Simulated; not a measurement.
# Simulated STM of Ti2CF2 MXene, 3 layers, AA, part 2 of 2

What would an STM show on Ti2CF2 MXene, 3 layers, AA at several biases?

Plane-wave DFT, PBE-D4, built-in PAW (the session's first sound run).

So far. Step 2 (Relaxation): The lattice constant a goes from 3.100 to 3.039 Å.

### 3. Band densities for the images (continued)

Band density in the ca plane at fractional y = 0.333, with atoms of Ti and F within 0.2 Å of it.

Values in Å⁻³, 5 rows by 16 columns, each cell a mean:
```
0.17 0.05 0.03 0.01 0.01 0.00 0.01 0.15 0.06 0.04 0.01 0.01 0.00 0.01 0.13 0.08
0.39 0.09 0.03 0.05 0.05 0.00 0.04 0.38 0.13 0.03 0.03 0.07 0.00 0.02 0.33 0.18
0.17 0.05 0.04 0.01 0.01 0.00 0.02 0.16 0.06 0.04 0.01 0.01 0.00 0.01 0.14 0.08
0.04 0.03 0.05 0.03 0.00 0.00 0.00 0.03 0.03 0.04 0.04 0.00 0.00 0.00 0.03 0.03
0.03 0.03 0.05 0.03 0.00 0.00 0.00 0.03 0.03 0.04 0.04 0.00 0.00 0.00 0.03 0.03
```
Columns run along c (16.0 Å, from fractional 0.26 to 0.71 of the cell), rows up along a (3.0 Å). Atoms in or near the plane, at fractional coordinates: Ti at (0.27, 0.67), F at (0.37, 0.67), Ti at (0.47, 0.67), F at (0.57, 0.67), Ti at (0.67, 0.67).

Band density in the ca plane at fractional y = 0.333, with atoms of Ti and F within 0.2 Å of it.

Ten steps, logarithmic in the rise over the least value, from '0' (0.00 Å⁻³) to '9' (0.59 Å⁻³), each cell a mean:
```
67655444212210000124675554442121000001357655
89765443125531000247997544421355200012579865
99865432047741000248998644321576310013689975
89754443125520000146887544431354200002478865
66555554311100000124665555542111000001356655
34455555531000000012445555554210000001134455
34455556542000000012344555565310000000123455
44555555431000000012455555554210000000134555
```
Columns run along c (16.0 Å, from fractional 0.26 to 0.71 of the cell), rows up along a (3.0 Å). Atoms in or near the plane, at fractional coordinates: Ti at (0.27, 0.67), F at (0.37, 0.67), Ti at (0.47, 0.67), F at (0.57, 0.67), Ti at (0.67, 0.67).

By hand: a state at energy E under a flat barrier decays with κ = 0.512 √(barrier in eV) Å⁻¹. For the window at +0.8 V the mean barrier is 4.80 − (+0.40) = 4.40 eV, so κ = 1.08 Å⁻¹ for states at the zone centre; the fit gives 1.16 Å⁻¹. It is larger, as for states with momentum along the surface, which decay faster.

Over the biases and setpoints the corrugation runs from 0.012 to 0.29 Å.

### 4. The same run with other settings

A run with a changed input: it repeats the earlier run that gave the images with kpoints.mp_grid.grid from [24, 24, 1] to [6, 6, 1]; its output block differs too.

Contents of input.yaml:

```yaml
crystal:
  lattice:
    - [3.0394014612, 0.0, 0.0]
    - [-1.5197007306, 2.6321988777, 0.0]
    - [0.0, 0.0, 36.2198617015]
  atoms:
    - { symbol: F, position: [0.3333333333, 0.6666666667, 0.2346778701] }
    - { symbol: Ti, position: [0.6666666667, 0.3333333333, 0.2693237473] }
    - { symbol: C, position: [0.0, 0.0, 0.3006591914] }
    - { symbol: Ti, position: [0.3333333333, 0.6666666667, 0.3319864868] }
    - { symbol: F, position: [0.6666666667, 0.3333333333, 0.3664849381] }
    - { symbol: F, position: [0.3333333333, 0.6666666667, 0.4341763859] }
    - { symbol: Ti, position: [0.6666666667, 0.3333333333, 0.4686739107] }
    - { symbol: C, position: [0.0, 0.0, 0.5] }
    - { symbol: Ti, position: [0.3333333333, 0.6666666667, 0.5313260893] }
    - { symbol: F, position: [0.6666666667, 0.3333333333, 0.5658236141] }
    - { symbol: F, position: [0.3333333333, 0.6666666667, 0.6335150619] }
    - { symbol: Ti, position: [0.6666666667, 0.3333333333, 0.6680135132] }
    - { symbol: C, position: [0.0, 0.0, 0.6993408086] }
    - { symbol: Ti, position: [0.3333333333, 0.6666666667, 0.7306762527] }
    - { symbol: F, position: [0.6666666667, 0.3333333333, 0.7653221299] }
kpoints:
  mp_grid: { grid: [6, 6, 1] }
hamiltonian:
  xc: pbe
  dispersion: d4
scf:
  occupations: { method: fermi_dirac, width: 0.05 }
  convergence: { dr2_threshold: 1.0e-09 }
  n_extra_bands: 24
efield:
  axis: 3
  dipole_correction: true
  ramp_position: 0.97
  ramp_width: 0.06
output:
  band_densities: [{ e_range: [-2.0, 0] }, { e_range: [0, 2.0] }]
  write_potential: true
  write_density: true
  volumetric_format: npy
basis:
  ecutwfc: "600 eV"
```

On the command line:

```console
dft run input.yaml --threads 4 --pin off --max-ram 6144MiB --backend cpu --events-out ev --progress --plain --runs-dir out
```

Run time: 11 s. Hardware: 4 threads of Intel Xeon Platinum 8259CL at 2.50GHz (Skylake/Cascade Lake), shared host; peak memory 1.3 GiB; 42 s of CPU time.

```
                                  quantity  this run  earlier run  difference
            work function, upper face (eV)     4.942        4.803        0.14
              decay constant at -2 V (Å⁻¹)     1.379        1.387     -0.0078
corrugation at -2 V, setpoint from 3 Å (Å)    0.2783       0.2944      -0.016
              decay constant at +2 V (Å⁻¹)     1.027        1.038      -0.011
corrugation at +2 V, setpoint from 3 Å (Å)   0.05970      0.06704     -0.0073
```

What moves beyond 0.01 in its unit (for the dipole 0.5 % and 5e-5 e·Å, for corrugations under 0.1 Å a tenth of their size): work function, upper face (+0.139 eV), corrugation at -2 V, setpoint from 3 Å (-0.0161 Å), decay constant at +2 V (-0.0113 Å⁻¹) and corrugation at +2 V, setpoint from 3 Å (-0.00734 Å).

The change shows in the results, which are not taken further.

### 5. The same run with other settings: efield.amplitude = -0.2

Another changed input: it repeats the earlier run that gave the images with efield.amplitude to -0.2; its output block differs too.

input.yaml: that of step 4 with these lines changed.

```diff
@@ -22,3 +22,3 @@
 kpoints:
-  mp_grid: { grid: [6, 6, 1] }
+  mp_grid: { grid: [24, 24, 1] }
 hamiltonian:
@@ -35,2 +35,3 @@
   ramp_width: 0.06
+  amplitude: -0.2
 output:
```

It took 1.9 min on 4 threads; peak memory 3.1 GiB; 7.6 min of CPU time.

Numbers from this step:

```yaml
energy_at_zero_smearing: -20619.8951 eV
dipole_along_the_normal: -0.1722 e·Å
decay_constant_at_minus_2_v: 1.295 Å⁻¹
decay_constant_at_plus_2_v: 0.9091 Å⁻¹
```

Tip height over the top atom over a1 and a2. Constant current at the density 1.847e-06 e/Å^3, sample bias -2 V.

Values in Å, 12 rows by 16 columns, each cell a mean:
```
2.97 2.97 2.96 2.96 2.96 2.96 2.96 2.96 2.96 2.96 2.96 2.96 2.96 2.97 2.97 2.97
2.97 2.96 2.95 2.93 2.92 2.91 2.91 2.91 2.91 2.92 2.93 2.95 2.96 2.97 2.98 2.98
2.98 2.96 2.93 2.90 2.88 2.86 2.86 2.86 2.88 2.91 2.93 2.96 2.98 2.99 3.00 2.99
2.99 2.96 2.92 2.88 2.85 2.84 2.84 2.86 2.89 2.93 2.97 3.00 3.02 3.03 3.03 3.01
2.99 2.96 2.91 2.87 2.85 2.84 2.86 2.90 2.94 2.99 3.02 3.05 3.06 3.06 3.05 3.03
3.00 2.96 2.91 2.88 2.87 2.88 2.91 2.96 3.00 3.04 3.07 3.09 3.09 3.09 3.07 3.04
3.00 2.96 2.92 2.90 2.91 2.93 2.97 3.01 3.05 3.08 3.10 3.11 3.11 3.10 3.07 3.04
2.99 2.96 2.93 2.93 2.95 2.98 3.02 3.06 3.09 3.11 3.12 3.12 3.11 3.10 3.07 3.03
2.98 2.96 2.95 2.96 2.98 3.02 3.05 3.08 3.10 3.12 3.12 3.12 3.10 3.08 3.05 3.02
2.97 2.96 2.97 2.98 3.00 3.03 3.06 3.08 3.09 3.10 3.10 3.09 3.07 3.05 3.02 3.00
2.97 2.97 2.97 2.99 3.01 3.03 3.05 3.06 3.07 3.07 3.06 3.05 3.04 3.02 3.00 2.98
2.97 2.97 2.97 2.98 2.99 3.00 3.01 3.02 3.02 3.02 3.01 3.01 2.99 2.98 2.97 2.97
```
Columns: a1 from 0 to 0.96; rows upwards: a2 from 0 to 0.96.

Tip height over the top atom over a1 and a2. Constant current at the density 6.289e-05 e/Å^3, sample bias +2 V.

Ten even steps from '_' (2.976 Å) to '@' (3.038 Å):
```
________....::::------======------::::....________
________....::::::------------::::::....__________
______........::::::::::::::::::........__________
..................................................
..................................................
::::::............................::::::::::::::::
--::::::......__________......::::::--------------
----::::......________......::::----==============
==----::......______......::----====++++++++++++==
==----::......____......::----==++++**********++++
++==--::......__......::--==++++****########****++
++==--::............::--==++++**####%%%%%%####**++
++==--::..........::--==++++**##%%%%%%%%%%%%##**++
++----::........::----++++**##%%@@@@@@@@@@%%##**++
==--::::......::::--==++**##%%@@@@@@@@@@@@%%##**++
==--::........::--==++**##%%@@@@@@@@@@@@@@%%##**++
--::::......::::--==++**##%%@@@@@@@@@@@@%%##**++==
--::........::--==++**##%%%%@@@@@@@@@@%%%%##**++==
::..........::--==++**##%%%%@@@@@@@@%%%%##**++==--
....____....::--==++**##%%%%@@@@@@%%%%##**++==--::
..______....::--==++**####%%%%%%%%####**++==--::..
________....::--==++****##########****++==--::....
________....::--==++++************++++==--::....__
________....::--====++++++++++++++====--::....____
________....::----====++++++++====----::....______
```
Columns: a1 from 0 to 0.96; rows upwards: a2 from 0 to 0.96.

```
                                  quantity  this run  earlier run  difference
             dipole along the normal (e·Å)   -0.1722     -8.09e-7       -0.17
              decay constant at -2 V (Å⁻¹)     1.295        1.387      -0.092
corrugation at -2 V, setpoint from 3 Å (Å)    0.2931       0.2944     -0.0014
              decay constant at +2 V (Å⁻¹)    0.9091        1.038       -0.13
corrugation at +2 V, setpoint from 3 Å (Å)   0.06230      0.06704     -0.0047
```

The applied field differs between the two, so the dipoles differ in any case.

Besides the dipole, what moves beyond 0.01 in its unit (for the dipole 0.5 % and 5e-5 e·Å, for corrugations under 0.1 Å a tenth of their size): decay constant at +2 V (-0.129 Å⁻¹) and decay constant at -2 V (-0.0918 Å⁻¹).

### 6. Outcome

```yaml
work_function: 4.80 eV
filled_states_sample_bias_minus_0p8_v_setpoint_the_mean_density_at_3_a: corrugation 0.27 Å, highest over F
filled_states_sample_bias_minus_0p8_v_setpoint_the_mean_density_at_4p5_a: corrugation 0.077 Å, highest over F
filled_states_sample_bias_minus_2_v_setpoint_the_mean_density_at_3_a: corrugation 0.29 Å, highest over F
filled_states_sample_bias_minus_2_v_setpoint_the_mean_density_at_4p5_a: corrugation 0.094 Å, highest over F
filled_states_sample_bias_minus_3_v_setpoint_the_mean_density_at_3_a: corrugation 0.28 Å, highest over F
filled_states_sample_bias_minus_3_v_setpoint_the_mean_density_at_4p5_a: corrugation 0.091 Å, highest over F
empty_states_sample_bias_plus_0p8_v_setpoint_the_mean_density_at_3_a: corrugation 0.20 Å, highest over F
empty_states_sample_bias_plus_0p8_v_setpoint_the_mean_density_at_4p5_a: corrugation 0.042 Å, highest over F
empty_states_sample_bias_plus_2_v_setpoint_the_mean_density_at_3_a: corrugation 0.067 Å, highest over F
empty_states_sample_bias_plus_2_v_setpoint_the_mean_density_at_4p5_a: corrugation 0.019 Å, highest over F
empty_states_sample_bias_plus_3_v_setpoint_the_mean_density_at_3_a: corrugation 0.028 Å, highest over F
empty_states_sample_bias_plus_3_v_setpoint_the_mean_density_at_4p5_a: corrugation 0.012 Å, highest over F
```

In words: The bright spots lie over F in the filled states and over F in the empty states, with corrugations from 0.012 to 0.29 Å. Between 3 and 5 Å the density falls as exp(−2κz) with κ from 0.87 to 1.39 Å⁻¹, so the current drops by a factor of 5.7 to 16 per ångström. The Tersoff-Hamann model takes an s-wave tip and leaves out forces between tip and sample. The first relaxation ran with spin and lost its moment, and the later runs have none; other magnetic states were not tried. The MXene's terminations sit over the metal atoms of its far layer; the site over carbon or nitrogen, which some compounds prefer, was not run.

[Logs are printed without paths, hosts, clocks, repeated set-up lines and the standing remarks that a program may print on its own settings, such as how far it seeks lower states.]

[Hosts, paths, dates, database ids (printed as entryN), source tags and the programs' standing remarks are cut or masked in the printed files.]
